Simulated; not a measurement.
# MoSi2N4 bilayer, AB: dipole of the cell against applied field, fitted and tested on a withheld row

System: MoSi2N4 bilayer, AB, 8 N, 4 Si and 2 Mo in the cell. Cell as run: a = 2.886, b = 2.886, c = 35.017 Å, angles 90.0, 90.0, 120.0°, 14 atoms. From the study “MoSi2N4 bilayer (AB) in a perpendicular field”.

Method: plane-wave DFT, PBE-D3(BJ), built-in PAW; response to a field along the normal, atoms held. The program's warnings: xc potential rough in thin density. Semilocal functionals give gaps that are too small, and excitons are not included. Spin-orbit coupling is left out, which matters for the bands of elements this heavy. The outer anions sit over the metal atoms, one of several polytypes of such layers and not the lowest for every compound.

Computed values, one withheld:

| applied field (V/Å) | dipole of the cell (e·Å) |
| --- | --- |
| -0.1 | -0.0566 |
| 0 | 0.0058 |
| 0.1 | ? |
| 0.2 | 0.1306 |
| 0.3 | 0.1930 |

What dipole of the cell should the row at applied field = 0.1 V/Å hold? Fit a suitable law to the other rows.

**Law.** In a weak field the induced dipole is proportional to the field, so the points should lie on a straight line whose intercept is the permanent dipole. In symbols, p = c0 + c1 F, with dipole of the cell in e·Å.

**Fit.** Least squares on 4 rows: the means are 0.1 for F and 0.0682 for the value; the sums about the means are Sxx = 0.1 and Sxy = 0.0624. So c1 = Sxy/Sxx = 0.624 and c0 = 0.0682 − c1 × 0.1 = 0.0058.

| applied field (V/Å) | computed | fit | computed − fit |
| --- | --- | --- | --- |
| -0.1 | -0.0566 | -0.05660 | 0.00000 |
| 0 | 0.0058 | 0.00580 | 0.00000 |
| 0.2 | 0.1306 | 0.13060 | 0.00000 |
| 0.3 | 0.1930 | 0.19300 | 0.00000 |

The slope, 0.624 e Å²/V, is the response of the cell; times 14.40 eV Å it is a polarisability volume α of 8.99 Å³. Over the cell's area of 7.211 Å², 4πα/A = 15.7 Å, which in a slab model is d (1 − 1/ε).

**Prediction.** At applied field = 0.1 V/Å the law predicts 0.06820 e·Å. The computed value is 0.0682 e·Å, within one unit of its last digit of the prediction. The row lies between fitted rows, so this is an interpolation. The miss is of the size of the rounding of the printed values.

Wall times in the study that this comes from, which may hold more runs than are used here (PBE-D3(BJ), Si2MoN4, 14 atoms, k-mesh 18×18×1, cutoff 420 eV), all on 4 threads of Intel Xeon at 2.50GHz (Skylake/Cascade Lake), shared host:

| run | runs | wall time |
| --- | --- | --- |
| SCF, bands and DOS | 1 | 61 s |
| SCF and bands | 4 | 63 to 67 s each |

[Hosts, paths, dates, database ids (printed as entryN), source tags and the programs' standing remarks are cut or masked in the printed files.]

[Maps of the electrostatic potential energy from the program leave out the sawtooth potential of an applied field or a dipole correction, so their vacuum need not be flat; planar profiles and work functions include it.]
